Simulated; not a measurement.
# Lattice dynamics of TiO2 (model cell, started as CdI2 type), part 2 of 3

Wanted: phonon frequencies of TiO2 (model cell, started as CdI2 type) and what follows from them.

DFT r2SCAN, scalar-relativistic, plane waves, PAW.

So far. Step 4 (Tight relaxation): The largest force component left is 0.35 meV/Å and the pressure is 0.001 GPa, within the tolerances set. The cell now holds 12.15 Å³/atom. The relaxed cell has a = 2.974, c = 4.760 Å (conventional setting).

The structure was built from a prototype and need not be the compound's stable phase.

**5. Linear response at the zone centre**

The zone centre comes first: it holds the modes that light can see, as far as symmetry allows. The response to a homogeneous field gives the Born charges and the dielectric tensor.

Contents of input.yaml:

```yaml
crystal:
  lattice:
    - [2.973820211, -2.9528e-06, 0.0]
    - [-1.4869075483, 2.5754053255, 0.0]
    - [0.0, 0.0, 4.7603657471]
  atoms:
    - { symbol: Ti, position: [0.0, 0.0, 0.0] }
    - { symbol: O, position: [0.3333333333, 0.6666666667, 0.2005696188] }
    - { symbol: O, position: [0.6666666667, 0.3333333333, 0.7994303812] }
kpoints:
  mp_grid: { grid: [9, 9, 4] }
hamiltonian:
  xc: r2scan
scf:
  occupations: { method: fixed }
output:
  eigenvalues: true
phonons:
  method: dfpt
  dielectric: true
  rigid_motions: translations
```

Launch:

```sh
$ dft run input.yaml --threads 4 --pin off --max-ram 7168MiB --backend cpu --events-out ev --progress --plain --runs-dir out
```

Numbers of over 12 decimals in the logs are rounded to 6 here.

Output:

```text
[...]
Crystal: 3 atoms, lattice volume = 36.459 Å³
Basis set: ecut = 500 eV, 941 PW (Γ), exchange–correlation on 144×144×216 points (216 copies of the dense FFT grid, shifted against one another)
Bands: 16, of which v1, the nominal top of the filled ones, is band 12 counted from 1 (11 counted from 0)
Symmetry: 12 space group operations
k-points: 95 of 324 (irreducible under 2 space group operations, time reversal used)
[...]
SCF iter   1: F=—  HF=-3645.799802 eV  |F-HF|=—  |Δ(HF+E_count)|=         —  Δρ=2.66e-2  dr2=3.25e-1  dr2_τ=1.98e-1  ethr=1.77e-3  ⟨swp⟩=3.9  Hψ=6828  notcnv=0  defer=133
[...]
SCF iter  10: F=-3645.817244 eV  HF=-3645.817244 eV  |F-HF|=2.46e-11  |Δ(HF+E_count)|=  2.46e-11  Δρ=5.55e-7  dr2=4.93e-11  dr2_τ=1.29e-11  ethr=1.00e-12  ⟨swp⟩=9.7  Hψ=9133  notcnv=0
SCF 1 converged in 10 iterations: F = -3645.817244 eV  dr2 = 4.93e-11
[...]
NSCF: frozen V_eff on 4 k-points
DFPT response loops at Γ: preconditioner auto → none (the input reference at scf.mixing.eps_inf says where Resta's filter doesn't serve); β = 0.50; Broyden in place of MSR1
── the response to a field inside a basis, on 10×10×4 k-points: an SCF that follows is theirs, and a resumed run solves both again ──
Bands: 13, of which v1, the nominal top of the filled ones, is band 12 counted from 1 (11 counted from 0)
k-points: 110 of 400 (irreducible under 4 space group operations)
[...]
Eigensolver: Dense (110 Hₖ)
SCF iter   1: F=—  HF=-3645.817233 eV  |F-HF|=—  |Δ(HF+E_count)|=         —  Δρ=1.63e-4  dr2=1.59e-6  dr2_τ=3.15e-6  ethr=1.00e-1
[...]
SCF iter   4: F=-3645.817241 eV  HF=-3645.817241 eV  |F-HF|=2.01e-8  |Δ(HF+E_count)|=   3.95e-7  Δρ=1.03e-5  dr2=1.03e-8  dr2_τ=7.50e-9  ethr=3.07e-9
SCF 1 converged in 4 iterations: F = -3645.817241 eV  dr2 = 1.03e-8
[...]
SCF converged after 10 iterations
Free energy (F): -3645.817244 eV
[...]
Internal energy: -3645.817244 eV  (E = F + TS)
E sigma→0 (E₀):  -3645.817244 eV
Fermi energy:    5.812275 eV
[...]
--- Band table (eV; the first three rows and the last of 95) ---
  k-point 0: bands = [... 8 lower, 1.8241, 5.4626, 5.4626, 5.5513, 8.7963, 8.7963, 10.5571, 13.1001]
  k-point 1: bands = [... 8 lower, 1.8334, 5.0369, 5.4435, 5.4435, 8.7903, 8.7903, 10.5914, 13.1260]
  k-point 2: bands = [... 8 lower, 2.2531, 4.4351, 5.4245, 5.4245, 8.7842, 8.7842, 10.6163, 13.1519]
  k-point 94: bands = [... 8 lower, 3.0418, 3.7435, 4.0946, 5.3556, 9.4713, 9.8827, 9.9127, 12.3244]
--- Phonons (Γ-DFPT): 4 representative perturbations + reference, on 95 of 324 k-points (Σ response iterations 27) ---
  k mesh reduced under 2 symmetry operations, with k and −k counted as one. Each operation leaves every solved perturbation unchanged. A smaller set is not considered because the functional reads the kinetic-energy density
  ASR residual: 1.367e-3 → 0.000e0 eV/Å²; symmetrization residual: 3.722e-4 eV/Å²
  ASR residual per site (eV/Å²): 1.37e-3 2.03e-4 2.03e-4
  Γ frequencies (cm⁻¹): 0.00 0.00 0.00 159.91 159.91 505.79 505.79 566.82 605.21
  ε∞ (high-frequency dielectric tensor):
        6.303455     0.000000    -0.000000
        0.000000     6.303455    -0.000000
       -0.000000    -0.000000     2.612335
  ε⁰ (static dielectric tensor: ions relaxed, cell fixed):
      138.880390     0.000000    -0.000000
        0.000000   138.880390     0.000000
       -0.000000     0.000000     3.430049
  ε⁰ − ε∞ (ionic part):
      132.576936     0.000000    -0.000000
        0.000000   132.576936     0.000000
       -0.000000     0.000000     0.817713
  softest optical mode at Γ: 159.91 cm⁻¹; the repairs (sum rule, projections) moved no ω² at Γ by more than (8.04 cm⁻¹)²
  Born effective charges Z* (e; rows j = field, columns β = displacement):
    site 0:
         6.94068    0.00000   -0.00000
        -0.00000    6.94068   -0.00000
        -0.00000   -0.00000    1.93214
    site 1:
        -3.47034   -0.00000    0.00000
         0.00000   -3.47034    0.00000
         0.00000    0.00000   -0.96607
    site 2:
        -3.47034   -0.00000    0.00000
         0.00000   -3.47034    0.00000
         0.00000    0.00000   -0.96607
  Z* charge neutrality: 1.894e-3 e pre-enforcement
  solved inside a basis spanned on kpoints, on 10×10×4 k-points, its susceptibility summed on 14×14×8: ε∞ is read to err by 1.9e-2, Z* by 2.3e-2 e (field_mesh: kpoints solves on kpoints); Z* is corrected for what the basis lacks
  optical modes at Γ without the LO–TO term, one row a degenerate level:
      ω (cm⁻¹)  modes    IR ((D/Å)²/amu)
        159.91      2           115.9028
        505.79      2             0.0000
        566.82      1             4.4909
        605.21      1             0.0000
  optical modes at Γ + LO–TO along q̂ = [1.0000, 0.0000, 0.0000]:
      ω (cm⁻¹)  modes    IR ((D/Å)²/amu)
        159.91      1            57.9514
        505.79      2             0.0000
        566.82      1             4.4909
        605.21      1             0.0000
        750.60      1            57.9514
  optical modes at Γ + LO–TO along q̂ = [0.0000, 1.0000, 0.0000]:
      ω (cm⁻¹)  modes    IR ((D/Å)²/amu)
        159.91      1            57.9514
        505.79      2             0.0000
        566.82      1             4.4909
        605.21      1             0.0000
        750.60      1            57.9514
  optical modes at Γ + LO–TO along q̂ = [0.0000, 0.0000, 1.0000]:
      ω (cm⁻¹)  modes    IR ((D/Å)²/amu)
        159.91      2           115.9028
        505.79      2             0.0000
        605.21      1             0.0000
        649.51      1             4.4909
```

Run time: 57 s. Hardware: 4 threads of Arm Neoverse V2, shared host; peak memory 1.4 GiB.

Reading the cycles: dr2 is the Hartree energy of the density residual (eV), the measure of convergence; HF is the Harris–Foulkes estimate of the energy, which meets the free energy F at convergence.

This step gave:

```yaml
sum_rule_residual_before_enforcement: 0.001367 eV/Å²
miss_of_the_charge_sum_rule: 0.001894 e
estimated_error_of_the_dielectric_tensor: 0.01896
estimated_error_of_the_born_charges: 0.02329 e
point_group: -3m
highest_optical_mode_at_the_zone_centre_no_lo_to_term: 605.2 cm⁻¹
lowest_optical_zone_centre_mode: 159.9 cm⁻¹
mean_high_frequency_dielectric_constant: 5.073
largest_born_charge_third_of_the_trace: 5.271 e
mean_static_dielectric_constant: 93.73
top_of_the_zone_centre_spectrum_with_the_field: 750.6 cm⁻¹
```

Without the LO-TO term. Patterns of degenerate modes are one choice out of their space. The modes at Γ (shares of kinetic energy by element, %):

| mode | frequency (cm⁻¹) | symmetry | Ti % | O % |
| --- | --- | --- | --- | --- |
| 1 | 0.0 | acoustic | 60 | 40 |
| 2 | 0.0 | acoustic | 60 | 40 |
| 3 | 0.0 | acoustic | 60 | 40 |
| 4 | 159.9 | Eu | 40 | 60 |
| 5 | 159.9 | Eu | 40 | 60 |
| 6 | 505.8 | Eg | 0 | 100 |
| 7 | 505.8 | Eg | 0 | 100 |
| 8 | 566.8 | A2u | 40 | 60 |
| 9 | 605.2 | A1g | 0 | 100 |

Displacements in mode 4 (159.9 cm⁻¹), the largest set to 1:
```
Ti1  0.00  0.67  0.00
O2   0.00 -1.00  0.00
O3   0.00 -1.00  0.00
```

Displacements in mode 9 (605.2 cm⁻¹), the largest set to 1:
```
Ti1  0.00  0.00  0.00
O2   0.00  0.00  1.00
O3   0.00  0.00 -1.00
```

Optical modes at the zone centre, without and with the macroscopic field of the longitudinal modes; each column is sorted by frequency, so a row need not hold one and the same mode. Modes with and without the field, by row:

```csv
rank among optical modes,no field (cm⁻¹),"q along (1, 0, 0) (cm⁻¹)","q along (0, 0, 1) (cm⁻¹)"
1,159.9,159.9,159.9
2,159.9,505.8,159.9
3,505.8,505.8,505.8
4,505.8,566.8,505.8
5,566.8,605.2,605.2
6,605.2,750.6,649.5
```

Born charge (rows field, columns displacement) (e), principal values of the symmetric part by kind of site:

| atom | atoms with these values | low | middle | high | mean |
| --- | --- | --- | --- | --- | --- |
| Ti1 | 1 | 1.93 | 6.94 | 6.94 | 5.27 |
| O2 | 2 | -3.47 | -3.47 | -0.97 | -2.64 |

In full for Ti1:

```
6.94 0.00 0.00
0.00 6.94 0.00
0.00 0.00 1.93
```

High-frequency dielectric tensor:

```
6.30 0.00 0.00
0.00 6.30 0.00
0.00 0.00 2.61
```

Static dielectric tensor (ions relaxed, fixed cell):

```
138.9   0.0   0.0
  0.0 138.9   0.0
  0.0   0.0   3.4
```

Transverse modes. Infrared lines, with heights relative to the strongest:

```csv
position (cm⁻¹),label,relative intensity
160,Eu,100
506,Eg,0.0
567,A2u,3.9
605,A1g,0.0
```

Before it was imposed, the acoustic sum rule was missed by 0.0014 eV/Å² and the charge sum rule by 0.0019 e. Small misses are needed for a sound result but don't prove that mesh and cutoff are converged. The lowest optical mode is real, 160 cm⁻¹.

**6. The dispersion**

Stability and thermal properties need the whole zone. Linear response on a 3×3×2 q mesh gives force constants as far as a supercell of that size would, and the tensors from the zone-centre run are typed in so that the long-range dipole term is interpolated apart.

input.yaml, the sections that differ from step 5:

```yaml
phonons:
  method: dfpt
  qmesh: [3, 3, 2]
  temperatures: { t_max: 1000, t_step: 50 }
  qpath:
    path:
      - [[0.0, 0.0, 0.0], [0.5, 0.0, 0.0], [0.33333333, 0.33333333, 0.0], [0.0, 0.0, 0.0], [0.0, 0.0, 0.5], [0.5, 0.0, 0.5], [0.33333333, 0.33333333, 0.5], [0.0, 0.0, 0.5]]
      - [[0.5, 0.0, 0.5], [0.5, 0.0, 0.0]]
      - [[0.33333333, 0.33333333, 0.5], [0.33333333, 0.33333333, 0.0]]
    npoints: 10
  non_analytic_term:
    high_frequency_dielectric_tensor: [[6.3035, 0.0, 0.0], [0.0, 6.3035, 0.0], [0.0, 0.0, 2.6123]]
    born_effective_charges:
      - { species: Ti, tensor: [[6.9407, 0.0, 0.0], [0.0, 6.9407, 0.0], [0.0, 0.0, 1.9321]] }
      - { species: O, tensor: [[-3.4703, 0.0, 0.0], [0.0, -3.4703, 0.0], [0.0, 0.0, -0.9661]] }
      - { species: O, tensor: [[-3.4703, 0.0, 0.0], [0.0, -3.4703, 0.0], [0.0, 0.0, -0.9661]] }
    source: "zone-centre run at this cell"
# crystal, kpoints, hamiltonian, scf, output: as in step 5
```

Output:

```text
Warning: phonons: the dynamical matrix that this run interpolates holds no multipole term above the dipole-dipole one, and a site of this crystal is no centre of inversion, so its interpolated transverse optical and acoustic branches and sound speeds can stay off near Gamma, and the density of states and the thermodynamics with them. What a run solves at a wave vector of phonons.qpoints, Gamma apart, where the deck admits one, is free of this, and under fd what a larger phonons.supercell samples
[...]
Crystal: 3 atoms, lattice volume = 36.459 Å³
Basis set: ecut = 500 eV, 941 PW (Γ), exchange–correlation on 144×144×216 points (216 copies of the dense FFT grid, shifted against one another)
Bands: 16, of which v1, the nominal top of the filled ones, is band 12 counted from 1 (11 counted from 0)
Symmetry: 12 space group operations
k-points: 95 of 324 (irreducible under 2 space group operations, time reversal used)
[...]
SCF iter   1: F=—  HF=-3645.799802 eV  |F-HF|=—  |Δ(HF+E_count)|=         —  Δρ=2.66e-2  dr2=3.25e-1  dr2_τ=1.98e-1  ethr=1.77e-3  ⟨swp⟩=3.9  Hψ=6828  notcnv=0  defer=133
[...]
SCF iter  11: F=-3645.817244 eV  HF=-3645.817244 eV  |F-HF|=1.82e-12  |Δ(HF+E_count)|=  2.27e-12  Δρ=3.94e-8  dr2=3.58e-13  dr2_τ=3.63e-14  ethr=1.00e-12  ⟨swp⟩=8.3  Hψ=8144  notcnv=0
SCF 1 converged in 11 iterations: F = -3645.817244 eV  dr2 = 3.58e-13
[...]
SCF converged after 11 iterations
Free energy (F): -3645.817244 eV
[...]
Internal energy: -3645.817244 eV  (E = F + TS)
E sigma→0 (E₀):  -3645.817244 eV
Fermi energy:    5.812275 eV
[...]
--- Band table (eV; the first three rows and the last of 95) ---
  k-point 0: bands = [... 8 lower, 1.8241, 5.4626, 5.4626, 5.5513, 8.7963, 8.7963, 10.5571, 13.1001]
  k-point 1: bands = [... 8 lower, 1.8334, 5.0369, 5.4435, 5.4435, 8.7903, 8.7903, 10.5914, 13.1260]
  k-point 2: bands = [... 8 lower, 2.2531, 4.4351, 5.4245, 5.4245, 8.7842, 8.7842, 10.6163, 13.1519]
  k-point 94: bands = [... 8 lower, 3.0418, 3.7435, 4.0946, 5.3556, 9.4713, 9.8827, 9.9127, 12.3244]
[...]
ASR residual: 1.338e-3 → 0.000e0 eV/Å²; symmetrization residual: 3.722e-4 eV/Å²
  ASR residual per site (eV/Å²): 1.34e-3 2.17e-4 2.17e-4
  Γ frequencies (cm⁻¹): 0.00 0.00 0.00 159.91 159.91 505.79 505.79 566.82 605.21
--- Phonons (arbitrary-q DFPT): 6 irreducible q on the 3×3×2 mesh ---
  q = [0.0000, 0.0000, 0.0000] (star 1, of the zone-centre solve; hermiticity 1.64e-5, symmetrization 1.64e-5): -0.00 -0.00 -0.00 159.91 159.91 505.79 505.79 566.82 605.21
  q = [0.0000, 0.0000, -0.5000] (star 1, 4 solved perturbations in 412 linear systems a pass and spin channel, the states on 163 of 324 k-point pairs; hermiticity 5.23e-7, symmetrization 5.58e-8): 19.69 19.69 50.63 164.75 164.75 504.81 504.81 602.56 651.00
[...]
sum rule: each row above includes the acoustic sum rule's correction from the zone centre's row sums; it moved no ω² by more than (2.76 cm⁻¹)²
  mesh force constants: q→R imaginary residual 0.00e0; ASR residual 1.338e-3 → 0.000e0 eV/Å²; symmetrization residual 1.599e-14 eV/Å²
  interpolated dispersion: 94 rows × 9 modes
  density of states and harmonic sums: on the 24×24×14 q-mesh, interpolated from the force constants of a 3×3×2 supercell (with the dipole–dipole term of supplied tensors)
  largest difference from the sums on the solved wave vectors: F 5.66e-2 eV, S 7.15e-5 and C_V 2.46e-5 eV/K
  zero-point energy: 0.214975 eV/cell   skipped modes (ω ≤ 0): 411, of them read as no rigid motion or as one in doubt: 408 (5.667e-1 modes/cell left out, lowest -123.48 cm⁻¹)   left out of the sums: 6.30e-2 of the cell's modes: C_V's classical limit lies that fraction below 3 k_B per atom; for a crystal, a wire or a layer, F and S can be off by more, and a phonons.interpolated_qmesh denser along its periods is the remedy for the sampling
```

Run time: 5.2 min. Hardware: 4 threads; peak memory 1.9 GiB.

Numbers from this step:

```
sum-rule residual before enforcement                    : 0.001338 eV/Å²
lowest frequency on the path                            : -123.5 cm⁻¹
highest frequency on the path or at a solved wavevector : 750.7 cm⁻¹
lowest mode on the q mesh (acoustic modes at Γ apart)   : -123.5 cm⁻¹
```

Frequencies (cm⁻¹) solved at each irreducible wavevector; negative means imaginary. Frequencies by wavevector, by row:

```csv
q in reciprocal lattice units,star,mode 1,mode 2,mode 3,mode 4,mode 5,mode 6,mode 7,mode 8,mode 9
0 0 0,1,0,0,0,159.9,159.9,505.8,505.8,566.8,605.2
0 0 -0.5,1,19.7,19.7,50.6,164.8,164.8,504.8,504.8,602.6,651
0 0.3333 0,6,67.6,95.1,278.1,327.6,439.2,457,532.3,586.9,706.2
0 0.3333 -0.5,6,91.8,95,278.4,328.8,442.4,456.7,540.2,577,686
0.3333 0.3333 0,2,-123.5,312.6,312.6,331.2,464,464,544.8,544.8,647.5
0.3333 0.3333 -0.5,2,-111.5,310.3,310.3,340.6,453.5,453.5,551.3,551.3,645
```

[end of part 2 of 3]

[Logs are printed without paths, hosts, clocks, repeated set-up lines and the standing remarks that a program may print on its own settings, such as how far it seeks lower states.]

[Hosts, paths, dates, database ids (printed as entryN), source tags and the programs' standing remarks are cut or masked in the printed files.]
